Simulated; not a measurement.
# Simulated STM of Ag(310), part 2 of 2

Aim: Tersoff-Hamann images and vacuum spectra of Ag(310).

Plane-wave DFT, PBE-D3(BJ), built-in PAW (the session's first sound run).

So far, work function, upper face (eV): step 2 (relaxation) 4.20; step 3 (images and spectra) 4.20.

**4. Another functional: hamiltonian.xc = "lda"**

This step: plane-wave DFT, LDA, built-in PAW; Tersoff-Hamann images, but for the change named below.

The geometry is kept and the functional is LDA; other changes against the main runs: but for the change named below files and no dispersion term, which doesn't act on the electrons.

Input file input.yaml:

```yaml
crystal:
  lattice:
    - [4.09, 0.0, 0.0]
    - [0.0, 6.46685782, 0.0]
    - [0.0, 0.0, 25.4069151596]
  atoms:
    - { symbol: Ag, position: [0.5, 0.9, 0.3345545867] }
    - { symbol: Ag, position: [0.0, 0.2, 0.3600077272] }
    - { symbol: Ag, position: [0.5, 0.5, 0.3854608677] }
    - { symbol: Ag, position: [0.0, 0.8, 0.4109140082] }
    - { symbol: Ag, position: [0.5, 0.1009895175, 0.4357177281] }
    - { symbol: Ag, position: [0.0, 0.4010891289, 0.4615919619] }
    - { symbol: Ag, position: [0.5, 0.7023968896, 0.4878749304] }
    - { symbol: Ag, position: [0.0, -0.0015118522, 0.5130824254] }
    - { symbol: Ag, position: [0.5, 0.2960738873, 0.5376329676] }
    - { symbol: Ag, position: [0.0, 0.5958437164, 0.5628844825] }
    - { symbol: Ag, position: [0.5, 0.9054682188, 0.591226238] }
    - { symbol: Ag, position: [0.0, 0.1993074931, 0.6162003593] }
    - { symbol: Ag, position: [0.5, 0.494431594, 0.6385127981] }
    - { symbol: Ag, position: [0.0, 0.7911964958, 0.6616540417] }
kpoints:
  mp_grid: { grid: [14, 10, 1] }
hamiltonian:
  xc: lda
scf:
  occupations: { method: fermi_dirac, width: 0.05 }
  convergence: { dr2_threshold: 1.0e-09 }
  n_extra_bands: 28
efield:
  axis: 3
  dipole_correction: true
  ramp_position: 0.97
  ramp_width: 0.06
output:
  band_densities: [{ e_range: [-0.4, 0] }, { e_range: [0, 0.4] }]
  write_potential: true
  write_density: true
  volumetric_format: npy
```

Command:

```
> dft run input.yaml --threads 4 --pin off --max-ram 12288MiB --backend cpu --events-out ev --progress --plain --runs-dir out
```

Run time: 8.2 min. Hardware: 4 threads of Arm Neoverse N1, shared host; peak memory 5.8 GiB.

This step gave:

* energy at zero smearing: -104408.9728 eV
* work function, upper face: 4.612 eV
* work function, lower face: 4.568 eV
* dipole along the normal: -0.006489 e·Å
* decay constant at -0.4 V: 1.173 Å⁻¹
* decay constant at +0.4 V: 1.171 Å⁻¹
* step between the vacuum levels: 0.04439 eV

Tip height over the top atom over a1 and a2. Constant current at the density 2.062e-04 e/Å^3, sample bias -0.4 V.

Ten even steps from '_' (2.09 Å) to '@' (2.86 Å):
```
##########******++++++======------======++++++******########
%%%%%%%%%%######******++++++======++++++******######%%%%%%%%
@@@@@@@@%%%%%%%%####******++++++++++******####%%%%%%%%@@@@@@
@@@@@@@@@@@@%%%%%%######**************######%%%%%%@@@@@@@@@@
@@@@@@@@@@@@@@%%%%######**************######%%%%@@@@@@@@@@@@
@@@@@@@@@@@@%%%%%%######**************######%%%%%%@@@@@@@@@@
@@@@@@@@%%%%%%%%######******************######%%%%%%%%@@@@@@
%%%%%%%%%%%%########********++++++********########%%%%%%%%%%
############**********++++++++++++++++++**********##########
************++++++++++++++++======++++++++++++++++**********
============================================================
------------------------------------------------------------
::::::::::::::::::::::::--------------::::::::::::::::::::::
..................::::::::::::::::::::::::::................
______________..................................____________
________________________..............______________________
____________________________________________________________
____________________________________________________________
..............__________________________________............
::::::::::::..........__________________..........::::::::::
======--------::::::......................::::::--------====
++++++++++======------::::::::::::::::::------======++++++++
************++++++======--------------======++++++**********
```
Columns: a1 from 0 to 0.967; rows upwards: a2 from 0 to 0.978.

Tip height over the top atom over a1 and a2. Constant current at the density 1.597e-04 e/Å^3, sample bias +0.4 V.

Values in Å, 12 rows by 16 columns, each cell a mean:
```
2.74 2.73 2.70 2.66 2.61 2.55 2.50 2.47 2.46 2.48 2.53 2.58 2.63 2.68 2.72 2.74
2.85 2.83 2.81 2.77 2.72 2.66 2.61 2.58 2.57 2.59 2.64 2.69 2.74 2.79 2.82 2.84
2.87 2.85 2.83 2.79 2.74 2.69 2.64 2.61 2.60 2.62 2.66 2.72 2.77 2.81 2.84 2.86
2.80 2.79 2.77 2.73 2.69 2.64 2.60 2.57 2.56 2.58 2.62 2.66 2.71 2.75 2.78 2.80
2.66 2.65 2.63 2.60 2.57 2.53 2.50 2.47 2.47 2.48 2.51 2.55 2.58 2.62 2.64 2.66
2.47 2.46 2.44 2.42 2.40 2.38 2.36 2.35 2.34 2.35 2.37 2.39 2.41 2.43 2.45 2.46
2.26 2.26 2.25 2.24 2.23 2.22 2.22 2.21 2.21 2.21 2.22 2.23 2.24 2.25 2.26 2.26
2.13 2.13 2.12 2.11 2.10 2.10 2.09 2.09 2.08 2.09 2.09 2.10 2.11 2.12 2.13 2.13
2.11 2.11 2.09 2.07 2.05 2.03 2.01 2.00 2.00 2.00 2.02 2.04 2.06 2.08 2.10 2.11
2.21 2.20 2.18 2.15 2.11 2.07 2.03 2.01 2.00 2.02 2.05 2.08 2.13 2.16 2.19 2.21
2.40 2.39 2.36 2.32 2.27 2.22 2.17 2.14 2.13 2.15 2.19 2.24 2.30 2.34 2.38 2.40
2.61 2.60 2.57 2.53 2.48 2.42 2.37 2.34 2.33 2.35 2.39 2.45 2.50 2.55 2.59 2.61
```
Columns: a1 from 0 to 0.967; rows upwards: a2 from 0 to 0.978.

The work function comes to 4.61 eV, +0.41 eV from the first level.

**5. Another functional: hamiltonian.xc = "r2scan"**

This step: plane-wave DFT, r2SCAN, built-in PAW; Tersoff-Hamann images, but for the change named below.

The geometry is kept and the functional is r2SCAN; other changes against the main runs: but for the change named below files, cutoff 420 → 500 and no dispersion term, which doesn't act on the electrons.

Edit input.yaml of step 4 so:

```diff
@@ -23,3 +23,3 @@
 hamiltonian:
-  xc: lda
+  xc: r2scan
 scf:
```

Elapsed: 17 min, on 4 threads; peak memory 8.1 GiB.

This step gave:

| Quantity | Value |
| --- | --- |
| energy at zero smearing | -106451.5525 eV |
| work function, upper face | 4.145 eV |
| work function, lower face | 4.100 eV |
| dipole along the normal | -0.006586 e·Å |
| decay constant at -0.4 V | 1.132 Å⁻¹ |
| decay constant at +0.4 V | 1.127 Å⁻¹ |
| step between the vacuum levels | 0.04506 eV |

Tip height over the top atom over a1 and a2. Constant current at the density 2.091e-04 e/Å^3, sample bias -0.4 V.

Values in Å, 12 rows by 16 columns, each cell a mean:
```
2.75 2.73 2.71 2.67 2.63 2.58 2.54 2.51 2.50 2.52 2.56 2.60 2.65 2.69 2.72 2.74
2.83 2.82 2.79 2.76 2.71 2.66 2.62 2.59 2.59 2.60 2.64 2.69 2.73 2.78 2.81 2.82
2.83 2.82 2.80 2.76 2.72 2.68 2.64 2.61 2.60 2.62 2.65 2.70 2.74 2.78 2.81 2.83
2.76 2.75 2.73 2.70 2.66 2.62 2.59 2.57 2.56 2.57 2.60 2.64 2.68 2.71 2.74 2.75
2.61 2.60 2.59 2.56 2.54 2.52 2.50 2.48 2.48 2.49 2.50 2.53 2.55 2.57 2.59 2.60
2.41 2.41 2.40 2.40 2.40 2.39 2.39 2.39 2.39 2.39 2.39 2.39 2.40 2.40 2.41 2.41
2.23 2.23 2.24 2.25 2.27 2.28 2.29 2.30 2.30 2.29 2.29 2.27 2.26 2.25 2.24 2.23
2.13 2.14 2.15 2.16 2.18 2.19 2.20 2.21 2.21 2.21 2.20 2.19 2.17 2.16 2.14 2.14
2.14 2.14 2.14 2.14 2.14 2.15 2.15 2.15 2.15 2.15 2.15 2.15 2.14 2.14 2.14 2.14
2.24 2.23 2.22 2.21 2.19 2.17 2.16 2.15 2.14 2.15 2.16 2.18 2.20 2.21 2.23 2.24
2.41 2.40 2.38 2.35 2.32 2.28 2.25 2.23 2.23 2.24 2.26 2.30 2.33 2.36 2.39 2.40
2.59 2.58 2.56 2.53 2.48 2.44 2.40 2.37 2.37 2.38 2.42 2.46 2.50 2.54 2.57 2.59
```
Columns: a1 from 0 to 0.967; rows upwards: a2 from 0 to 0.958.

Tip height over the top atom over a1 and a2. Constant current at the density 1.811e-04 e/Å^3, sample bias +0.4 V.

Ten even steps from '_' (2.01 Å) to '@' (2.86 Å):
```
%%%%%%%%%%########******++++++++++++++******########%%%%%%%%
@@@@@@%%%%%%%%%%######******************######%%%%%%%%%%@@@@
@@@@@@@@@@@@%%%%%%########**********########%%%%%%@@@@@@@@@@
@@@@@@@@@@@@@@%%%%%%######################%%%%%%@@@@@@@@@@@@
@@@@@@@@@@@@@@%%%%%%%%##################%%%%%%%%@@@@@@@@@@@@
@@@@@@@@@@@@@@%%%%%%######################%%%%%%@@@@@@@@@@@@
@@@@@@@@@@%%%%%%%%########**********########%%%%%%%%@@@@@@@@
%%%%%%%%%%%%%%########******************########%%%%%%%%%%%%
################********++++++++++++++********##############
****************++++++++++++++==++++++++++++++**************
++++++++++++++++==============================++++++++++++++
================------------------------------==============
------------------::::::::::::::::::::::::::----------------
::::::::::::::::::::::..................::::::::::::::::::::
............................................................
................______________________________..............
..............__________________________________............
................______________________________..............
::::::::..........__________________________..........::::::
------::::::::::..........__________..........::::::::::----
========--------::::::::..............::::::::--------======
++++++++++========------::::::::::::::------========++++++++
**********++++++++========----------========++++++++********
############******++++++++==========++++++++******##########
```
Columns: a1 from 0 to 0.967; rows upwards: a2 from 0 to 0.958.

The work function comes to 4.14 eV, -0.06 eV from the first level.

**6. A changed input**

This step: plane-wave DFT, PBE-D3(BJ), built-in PAW; Tersoff-Hamann images.

A run with a changed input: it repeats the earlier run that gave the images with kpoints.mp_grid.grid from [14, 10, 1] to [4, 3, 1]; its output block differs too.

Edit input.yaml of step 5 so:

```diff
@@ -21,5 +21,6 @@
 kpoints:
-  mp_grid: { grid: [14, 10, 1] }
+  mp_grid: { grid: [4, 3, 1] }
 hamiltonian:
-  xc: r2scan
+  xc: pbe
+  dispersion: d3bj
 scf:
```

Elapsed: 55 s, on 4 threads; peak memory 2.3 GiB; 3.6 min of CPU time.

```csv
quantity,this run,earlier run,difference
"work function, upper face (eV)",4.174,4.202,-0.028
"work function, lower face (eV)",4.133,4.160,-0.027
dipole along the normal (e·Å),-0.005982,-0.006143,1.6e-4
decay constant at -0.4 V (Å⁻¹),1.131,1.113,0.019
"corrugation at -0.4 V, setpoint from 2.5 Å (Å)",1.015,0.7941,0.22
decay constant at +0.4 V (Å⁻¹),1.100,1.110,-0.0098
"corrugation at +0.4 V, setpoint from 2.5 Å (Å)",0.7712,0.9296,-0.16
```

What moves beyond 0.01 in its unit (for the dipole 0.5 % and 5e-5 e·Å, for corrugations under 0.1 Å a tenth of their size): corrugation at -0.4 V, setpoint from 2.5 Å (+0.221 Å), corrugation at +0.4 V, setpoint from 2.5 Å (-0.158 Å), dipole along the normal (+0.000161 e·Å), work function, upper face (-0.0284 eV) and work function, lower face (-0.0273 eV), among others.

The change shows in the results, which are not taken further.

**7. The same run with other settings**

An input spoilt on purpose, to show how the run answers: it repeats the earlier run that gave the images with efield.ramp_width from 0.06 to 0.9, and scf.max_iter set to 60; its output block differs too.

Edit input.yaml of step 6 so:

```diff
@@ -21,3 +21,3 @@
 kpoints:
-  mp_grid: { grid: [4, 3, 1] }
+  mp_grid: { grid: [14, 10, 1] }
 hamiltonian:
@@ -29,2 +29,3 @@
   n_extra_bands: 28
+  max_iter: 60
 efield:
@@ -33,3 +34,3 @@
   ramp_position: 0.97
-  ramp_width: 0.06
+  ramp_width: 0.9
 output:
```

It took 0.84 s on 4 threads; peak memory 2.2 GiB.

The input was rejected at the start.

The program's message: “Error: efield: ion 0 (Ag) at fractional coordinate 0.3346 along the field axis lies inside the sawtooth ramp with 2 of the planes that the density is read on at each end, [0.9589, 0.8811] — the ramp m …”

The fault put into the input: a ramp so wide that it reaches the atoms.

**8. Results**

| Quantity | Value |
| --- | --- |
| work function | 4.20 eV |
| filled states, sample bias -0.05 V, setpoint the mean density at 2.5 Å | corrugation 0.91 Å, highest over Ag |
| filled states, sample bias -0.05 V, setpoint the mean density at 4 Å | corrugation 0.52 Å, highest over Ag |
| filled states, sample bias -0.4 V, setpoint the mean density at 2.5 Å | corrugation 0.79 Å, highest over Ag |
| filled states, sample bias -0.4 V, setpoint the mean density at 4 Å | corrugation 0.52 Å, highest over Ag |
| filled states, sample bias -1.2 V, setpoint the mean density at 2.5 Å | corrugation 0.88 Å, highest over Ag |
| filled states, sample bias -1.2 V, setpoint the mean density at 4 Å | corrugation 0.52 Å, highest over Ag |
| empty states, sample bias +0.05 V, setpoint the mean density at 2.5 Å | corrugation 1.1 Å, highest over Ag |
| empty states, sample bias +0.05 V, setpoint the mean density at 4 Å | corrugation 0.72 Å, highest over Ag |
| empty states, sample bias +0.4 V, setpoint the mean density at 2.5 Å | corrugation 0.93 Å, highest over Ag |
| empty states, sample bias +0.4 V, setpoint the mean density at 4 Å | corrugation 0.65 Å, highest over Ag |
| empty states, sample bias +1.2 V, setpoint the mean density at 2.5 Å | corrugation 1.00 Å, highest over Ag |
| empty states, sample bias +1.2 V, setpoint the mean density at 4 Å | corrugation 0.61 Å, highest over Ag |

**Reading.** The bright spots lie over Ag in the filled states and over Ag in the empty states, with corrugations from 0.52 to 1.1 Å. Between 3 and 5 Å the density falls as exp(−2κz) with κ from 0.98 to 1.13 Å⁻¹, so the current drops by a factor of 7.1 to 9.6 per ångström. On this stepped face the corrugation is mostly the profile of the step. Windows of 0.1 eV or less hold few states of the mesh, so their images are sensitive to sampling. The Tersoff-Hamann model takes an s-wave tip and leaves out forces between tip and sample. Images nearer than 3 Å are at the edge of what it can describe. The in-plane cell was held at the value typed in, not relaxed. Spin-orbit coupling is left out, which matters for the bands of elements this heavy.

[Logs are printed without paths, hosts, clocks, repeated set-up lines and the standing remarks that a program may print on its own settings, such as how far it seeks lower states.]

[Hosts, paths, dates, database ids (printed as entryN), source tags and the programs' standing remarks are cut or masked in the printed files.]
